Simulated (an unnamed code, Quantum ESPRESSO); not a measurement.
**MgI2 (invented, fluorite type): band edges in two programs**

Wanted: the same band-edge quantities of MgI2 (invented, fluorite type) from two programs at one cell.

Program: Quantum ESPRESSO 7.5 and the unnamed code. Level of theory: DFT PBE, scalar-relativistic, plane waves, GBRV ultrasoft pseudopotentials, in the first sound run; inputs show where later runs differ. Results are calculated unless marked as measured.

## (1) The structure

It takes space group Fm-3m (No. 225, cubic). The conventional cell has a = 7.528 Å, b = 7.528 Å, c = 7.528 Å, α = 90.00°, β = 90.00°, γ = 90.00°. Nearest to Mg lie 8 I at 3.26 Å. I has 4 Mg at 3.26 Å nearest. Farther neighbours and most contacts between anions are not listed.

## (2) Ground state, Quantum ESPRESSO

The self-consistent density of the unstrained cell, on which its band runs build.

File scf.in:

```
&control
   calculation = 'scf'
   prefix = 'x'
   outdir = './tmp'
   pseudo_dir = './pseudo'
   tprnfor = .true.
   tstress = .true.
/
&system
   ibrav = 0
   nat = 3
   ntyp = 2
   ecutwfc = 45.0
   ecutrho = 270.0
   occupations = 'fixed'
   nbnd = 14
/
&electrons
   conv_thr = 1.0d-12
   mixing_beta = 0.7
   electron_maxstep = 100
/
ATOMIC_SPECIES
 Mg     24.3050  Mg.upf
 I     126.9045  I.upf
CELL_PARAMETERS angstrom
     0.000000000    3.763821649    3.763821649
     3.763821649    0.000000000    3.763821649
     3.763821649    3.763821649    0.000000000
ATOMIC_POSITIONS crystal
 Mg     0.000000000   0.000000000   0.000000000
 I      0.250000000   0.250000000   0.250000000
 I      0.750000000   0.750000000   0.750000000
K_POINTS automatic
 8 8 8 0 0 0
```

The run is started by

```bash
OMP_NUM_THREADS=1 mpirun -n 4 pw.x -nk 4 -in scf.in > scf.out
```

Output:

```text
Program PWSCF v.7.5

     This program is part of the open-source Quantum ESPRESSO suite
     for quantum simulation of materials; please cite
         "P. Giannozzi et al., J. Phys.:Condens. Matter 21 395502 (2009);
         "P. Giannozzi et al., J. Phys.:Condens. Matter 29 465901 (2017);
         "P. Giannozzi et al., J. Chem. Phys. 152 154105 (2020);
     in publications or presentations arising from this work. More details at

     Message from routine setup:
     using ibrav=0 with symmetry is DISCOURAGED, use correct ibrav instead

     G-vector sticks info
     --------------------
     sticks:   dense  smooth     PW     G-vecs:    dense   smooth      PW
     Sum        1891    1261    367                53977    29363    4645

     Using Slab Decomposition

     bravais-lattice index     =            0
     lattice parameter (alat)  =      10.0587  a.u.
     unit-cell volume          =     719.6374 (a.u.)^3
     number of atoms/cell      =            3
     number of atomic types    =            2
     number of electrons       =        24.00
     number of Kohn-Sham states=           14
     kinetic-energy cutoff     =      45.0000  Ry
     charge density cutoff     =     270.0000  Ry
     scf convergence threshold =      1.0E-12
     mixing beta               =       0.7000
     number of iterations used =            8  plain     mixing
     Exchange-correlation= SLA  PW   PBE  PBE
                           (   1   4   3   4   0   0   0)

     celldm(1)=  10.058724  celldm(2)=   0.000000  celldm(3)=   0.000000
     celldm(4)=   0.000000  celldm(5)=   0.000000  celldm(6)=   0.000000

     crystal axes: (cart. coord. in units of alat)
               a(1) = (   0.000000   0.707107   0.707107 )
               a(2) = (   0.707107   0.000000   0.707107 )
               a(3) = (   0.707107   0.707107   0.000000 )

     reciprocal axes: (cart. coord. in units 2 pi/alat)
               b(1) = ( -0.707107  0.707107  0.707107 )
               b(2) = (  0.707107 -0.707107  0.707107 )
               b(3) = (  0.707107  0.707107 -0.707107 )

     PseudoPot. # 1 for Mg read from file:
     ./pseudo/Mg.upf
     Pseudo is Ultrasoft, Zval = 10.0
     Using radial grid of  821 points,  7 beta functions with:
                l(1) =   0
                l(2) =   0
                l(3) =   0
                l(4) =   1
                l(5) =   1
                l(6) =   2
                l(7) =   2
     Q(r) pseudized with  8 coefficients,  rinner =    1.200   1.200   1.200
                                                       1.200   1.200

     PseudoPot. # 2 for I  read from file:
     ./pseudo/I.upf
     Pseudo is Ultrasoft + core correction, Zval =  7.0
     Using radial grid of  893 points,  6 beta functions with:
                l(1) =   0
                l(2) =   0
                l(3) =   1
                l(4) =   1
                l(5) =   2
                l(6) =   2
     Q(r) pseudized with  8 coefficients,  rinner =    1.500   1.500   1.500
                                                       1.500   1.500

     atomic species   valence    mass     pseudopotential
     Mg               10.00    24.30500     Mg( 1.00)
     I                 7.00   126.90450     I ( 1.00)

     48 Sym. Ops., with inversion, found

   Cartesian axes

     site n.     atom                  positions (alat units)
         1        Mg     tau(   1) = (   0.0000000   0.0000000   0.0000000  )
         2        I      tau(   2) = (   0.3535534   0.3535534   0.3535534  )
         3        I      tau(   3) = (   1.0606602   1.0606602   1.0606602  )

     number of k points=    29
                       cart. coord. in units 2pi/alat
        k(    1) = (   0.0000000   0.0000000   0.0000000), wk =   0.0039062
        k(    2) = (   0.0883883   0.0883883  -0.0883883), wk =   0.0312500
        k(    3) = (   0.1767767   0.1767767  -0.1767767), wk =   0.0312500
        k(    4) = (   0.2651650   0.2651650  -0.2651650), wk =   0.0312500
        k(    5) = (  -0.3535534  -0.3535534   0.3535534), wk =   0.0156250
        k(    6) = (   0.1767767   0.0000000   0.0000000), wk =   0.0234375
        k(    7) = (   0.2651650   0.0883883  -0.0883883), wk =   0.0937500
        k(    8) = (   0.3535534   0.1767767  -0.1767767), wk =   0.0937500
        k(    9) = (  -0.2651650  -0.4419417   0.4419417), wk =   0.0937500
        k(   10) = (  -0.1767767  -0.3535534   0.3535534), wk =   0.0937500
        k(   11) = (  -0.0883883  -0.2651650   0.2651650), wk =   0.0937500
        k(   12) = (   0.0000000  -0.1767767   0.1767767), wk =   0.0468750
        k(   13) = (   0.3535534   0.0000000   0.0000000), wk =   0.0234375
        k(   14) = (   0.4419417   0.0883883  -0.0883883), wk =   0.0937500
        k(   15) = (  -0.1767767  -0.5303301   0.5303301), wk =   0.0937500
        k(   16) = (  -0.0883883  -0.4419417   0.4419417), wk =   0.0937500
[...]
k(   22) = (   0.3535534   0.1767767   0.0000000), wk =   0.0937500
        k(   23) = (  -0.2651650  -0.4419417   0.6187184), wk =   0.1875000
        k(   24) = (  -0.1767767  -0.3535534   0.5303301), wk =   0.0937500
        k(   25) = (  -0.1767767  -0.5303301   0.7071068), wk =   0.0937500
        k(   26) = (  -0.0883883  -0.4419417   0.6187184), wk =   0.1875000
        k(   27) = (   0.0000000  -0.3535534   0.5303301), wk =   0.0937500
        k(   28) = (  -0.7071068   0.1767767  -0.0000000), wk =   0.0468750
        k(   29) = (  -0.7071068   0.3535534   0.0000000), wk =   0.0234375

     Dense  grid:    53977 G-vectors     FFT dimensions: (  54,  54,  54)

     Smooth grid:    29363 G-vectors     FFT dimensions: (  45,  45,  45)

     Check: negative core charge=   -0.000002

     Initial potential from superposition of free atoms

     starting charge      23.6996, renormalised to      24.0000
     Starting wfcs are   13 randomized atomic wfcs +    1 random wfcs

     per-process dynamical memory:    44.7 Mb

     Self-consistent Calculation

     iteration #  1     ecut=    45.00 Ry     beta= 0.70
     Davidson diagonalization with overlap
     ethr =  1.00E-02,  avg # of iterations =  4.4

     Threshold (ethr) on eigenvalues was too large:
     Diagonalizing with lowered threshold

     Davidson diagonalization with overlap
     ethr =  5.85E-04,  avg # of iterations =  1.4

     total energy              =    -256.72502254 Ry
     estimated scf accuracy    <       0.13660667 Ry

     iteration #  2     ecut=    45.00 Ry     beta= 0.70
     Davidson diagonalization with overlap
     ethr =  5.69E-04,  avg # of iterations =  2.2

     total energy              =    -256.76061149 Ry
[...]
Davidson diagonalization with overlap
     ethr =  2.19E-06,  avg # of iterations =  6.6

     total energy              =    -256.76388397 Ry
     estimated scf accuracy    <       0.00000850 Ry

     iteration #  5     ecut=    45.00 Ry     beta= 0.70
     Davidson diagonalization with overlap
     ethr =  3.54E-08,  avg # of iterations =  4.7

     total energy              =    -256.76389331 Ry
     estimated scf accuracy    <       0.00000043 Ry

     iteration #  6     ecut=    45.00 Ry     beta= 0.70
     Davidson diagonalization with overlap
     ethr =  1.78E-09,  avg # of iterations =  2.3

     total energy              =    -256.76389341 Ry
     estimated scf accuracy    <       0.00000005 Ry

     iteration #  7     ecut=    45.00 Ry     beta= 0.70
     Davidson diagonalization with overlap
     ethr =  1.90E-10,  avg # of iterations =  2.5

     total energy              =    -256.76389343 Ry
     estimated scf accuracy    <          9.3E-10 Ry

     iteration #  8     ecut=    45.00 Ry     beta= 0.70
     Davidson diagonalization with overlap
     ethr =  3.88E-12,  avg # of iterations =  4.7

     total energy              =    -256.76389343 Ry
     estimated scf accuracy    <          2.5E-11 Ry

     iteration #  9     ecut=    45.00 Ry     beta= 0.70
     Davidson diagonalization with overlap
     ethr =  1.06E-13,  avg # of iterations =  4.3

     total energy              =    -256.76389343 Ry
     estimated scf accuracy    <          1.6E-11 Ry

     iteration # 10     ecut=    45.00 Ry     beta= 0.70
     Davidson diagonalization with overlap
     ethr =  1.00E-13,  avg # of iterations =  2.0

     End of self-consistent calculation

          k = 0.0000 0.0000 0.0000 (  3695 PWs)   bands (ev):

   -73.1980 -39.9506 -39.9506 -39.9506  -8.8039  -7.2694   1.1712   1.1712
     1.1712   3.0020   3.0020   3.0020   4.6833   7.2338

          k = 0.0884 0.0884-0.0884 (  3677 PWs)   bands (ev):

   -73.1980 -39.9506 -39.9506 -39.9506  -8.7485  -7.3306   1.1379   1.1979
     1.1979   2.5533   2.8607   2.8607   5.2560   7.3611

          k = 0.1768 0.1768-0.1768 (  3660 PWs)   bands (ev):

   -73.1980 -39.9506 -39.9506 -39.9506  -8.5892  -7.5036   1.0156   1.2865
     1.2865   1.9754   2.5186   2.5186   6.0417   7.8972

          k = 0.2652 0.2652-0.2652 (  3681 PWs)   bands (ev):

   -73.1980 -39.9506 -39.9506 -39.9506  -8.3471  -7.7593   0.8259   1.4509
     1.4509   1.6711   2.1266   2.1266   6.5408   8.6399

          k =-0.3536-0.3536 0.3536 (  3648 PWs)   bands (ev):

   -73.1980 -39.9506 -39.9506 -39.9506  -8.0630  -8.0490   0.7321   1.5889
     1.6231   1.6231   1.8662   1.8662   6.7501   9.1831

          k = 0.1768 0.0000 0.0000 (  3675 PWs)   bands (ev):

   -73.1980 -39.9506 -39.9506 -39.9506  -8.7316  -7.3464   1.0283   1.0283
     1.5072   2.0478   3.0896   3.0896   5.2308   7.0867

          k = 0.2652 0.0884-0.0884 (  3667 PWs)   bands (ev):

   -73.1980 -39.9506 -39.9506 -39.9506  -8.6120  -7.4699   0.8658   0.9511
     1.4242   1.8318   2.9081   3.0239   5.6955   7.3596

          k = 0.3536 0.1768-0.1768 (  3676 PWs)   bands (ev):

   -73.1980 -39.9506 -39.9506 -39.9506  -8.4063  -7.6819   0.5806   0.9941
     1.1168   2.1306   2.5278   2.7436   6.1718   8.1648

          k =-0.2652-0.4419 0.4419 (  3676 PWs)   bands (ev):

   -73.1980 -39.9506 -39.9506 -39.9506  -8.1445  -7.9488   0.3585   1.0554
     1.1737   2.0462   2.3851   2.5570   6.5336   8.9384

          k =-0.1768-0.3536 0.3536 (  3688 PWs)   bands (ev):

   -73.1980 -39.9506 -39.9506 -39.9506  -8.2289  -7.8653   0.3576   1.1500
     1.4880   1.7533   2.0355   2.8731   6.5179   8.6705

          k =-0.0884-0.2652 0.2652 (  3667 PWs)   bands (ev):

   -73.1980 -39.9506 -39.9506 -39.9506  -8.4783  -7.6124   0.5551   1.3956
     1.5593   1.6950   1.9446   3.1389   6.1491   7.9497

          k = 0.0000-0.1768 0.1768 (  3681 PWs)   bands (ev):

   -73.1980 -39.9506 -39.9506 -39.9506  -8.6601  -7.4244   0.8522   1.3076
     1.4297   1.9770   2.4240   3.1738   5.6709   7.5327

          k = 0.3536 0.0000 0.0000 (  3655 PWs)   bands (ev):

   -73.1980 -39.9506 -39.9506 -39.9506  -8.5447  -7.5200   0.6811   0.7323
     0.7323   2.4037   3.2965   3.2965   5.4417   7.2559

          k = 0.4419 0.0884-0.0884 (  3659 PWs)   bands (ev):

   -73.1980 -39.9506 -39.9506 -39.9506  -8.4000  -7.6506   0.1262   0.6510
     0.6594   2.8977   3.1694   3.2580   5.5798   7.8238

          k =-0.1768-0.5303 0.5303 (  3659 PWs)   bands (ev):

   -73.1980 -39.9506 -39.9506 -39.9506  -8.2031  -7.8447  -0.1769   0.6457
     0.7485   2.7471   2.9838   3.3312   5.9557   8.6990

          k =-0.0884-0.4419 0.4419 (  3668 PWs)   bands (ev):

   -73.1980 -39.9506 -39.9506 -39.9506  -8.0725  -7.9858  -0.1919   0.7582
     1.0026   2.3055   2.5900   3.5817   6.2973   8.9729

          k = 0.0000-0.3536 0.3536 (  3669 PWs)   bands (ev):

[...]
k = 0.5303-0.0000 0.0000 (  3671 PWs)   bands (ev):

[...]
k =-0.0884-0.6187 0.6187 (  3664 PWs)   bands (ev):

[...]
k = 0.0000-0.5303 0.5303 (  3660 PWs)   bands (ev):

[...]
k =-0.7071 0.0000 0.0000 (  3692 PWs)   bands (ev):

[...]
k = 0.3536 0.1768 0.0000 (  3654 PWs)   bands (ev):

   -73.1980 -39.9506 -39.9506 -39.9506  -8.4752  -7.6001   0.4445   0.8987
[...]
k =-0.2652-0.4419 0.6187 (  3662 PWs)   bands (ev):

   -73.1980 -39.9506 -39.9506 -39.9506  -8.2712  -7.7969   0.0785   0.6175
[...]
k =-0.1768-0.3536 0.5303 (  3656 PWs)   bands (ev):

   -73.1980 -39.9506 -39.9506 -39.9506  -8.0361  -8.0290  -0.0581   0.5271
[...]
k =-0.1768-0.5303 0.7071 (  3683 PWs)   bands (ev):

   -73.1980 -39.9506 -39.9506 -39.9506  -8.2695  -7.7608  -0.2717   0.3646
     0.8322   2.7864   3.3991   3.5961   5.6365   8.3045

          k =-0.0884-0.4419 0.6187 (  3670 PWs)   bands (ev):

   -73.1980 -39.9506 -39.9506 -39.9506  -8.1089  -7.9174  -0.4280   0.2448
     1.1392   2.2811   3.5150   3.7555   5.9452   8.6203

          k = 0.0000-0.3536 0.5303 (  3665 PWs)   bands (ev):

   -73.1980 -39.9506 -39.9506 -39.9506  -8.0977  -7.9444  -0.3046   0.3281
     1.5483   1.7711   3.1934   3.7617   6.1590   8.5105

          k =-0.7071 0.1768-0.0000 (  3688 PWs)   bands (ev):

   -73.1980 -39.9506 -39.9506 -39.9506  -8.1767  -7.8237  -0.6168   0.2456
     0.7413   2.9120   3.6634   4.0228   5.5303   8.7275

          k =-0.7071 0.3536 0.0000 (  3676 PWs)   bands (ev):

   -73.1980 -39.9506 -39.9506 -39.9506  -8.0085  -8.0085  -0.5073   0.0751
     1.6908   1.6908   3.7696   3.9035   6.0048   8.2828

     highest occupied, lowest unoccupied level (ev):     4.0955    4.6833

!    total energy              =    -256.76389343 Ry
     estimated scf accuracy    <          3.3E-13 Ry

     The total energy is the sum of the following terms:
     one-electron contribution =    -118.90783017 Ry
     hartree contribution      =      62.96047859 Ry
     xc contribution           =    -113.70775170 Ry
     ewald contribution        =     -87.10879015 Ry

     convergence has been achieved in  10 iterations

     Forces acting on atoms (cartesian axes, Ry/au):

     atom    1 type  1   force =     0.00000000   -0.00000000   -0.00000000
     atom    2 type  2   force =    -0.00000000    0.00000000    0.00000000
     atom    3 type  2   force =     0.00000000   -0.00000000   -0.00000000

     Total force =     0.000000     Total SCF correction =     0.000000

     Computing stress (Cartesian axis) and pressure

          total   stress  (Ry/bohr**3)                   (kbar)     P=        0.04
   0.00000027   0.00000000   0.00000000            0.04        0.00        0.00
   0.00000000   0.00000027   0.00000000            0.00        0.04        0.00
   0.00000000   0.00000000   0.00000027            0.00        0.00        0.04

     Writing all to output data dir ./tmp/x.save/ :
     XML data file, charge density, pseudopotentials, collected wavefunctions

   JOB DONE.
```

Wall time 16 s (4 MPI ranks of Arm Neoverse V1, shared host); peak memory 0.13 GiB; 64 s of CPU time.

Numbers from this step:

* free energy: -3493.4507 eV
* energy per atom: -1164.4836 eV
* volume per atom: 35.55 Å³
* pressure: 0.004 GPa
* gap on the ground-state mesh: 0.5878 eV

At this level the gap is 0.59 eV on the k-mesh of the self-consistent run, which can miss the band edges.

(Part 1 of 4 ends here.)

[Launcher and loader lines and one remark on files are left out of these logs.]

[Logs are printed without paths, hosts, clocks, repeated set-up lines and the standing remarks that a program may print on its own settings, such as how far it seeks lower states.]

[Hosts, paths, dates, database ids (printed as entryN), source tags and the programs' standing remarks are cut or masked in the printed files.]
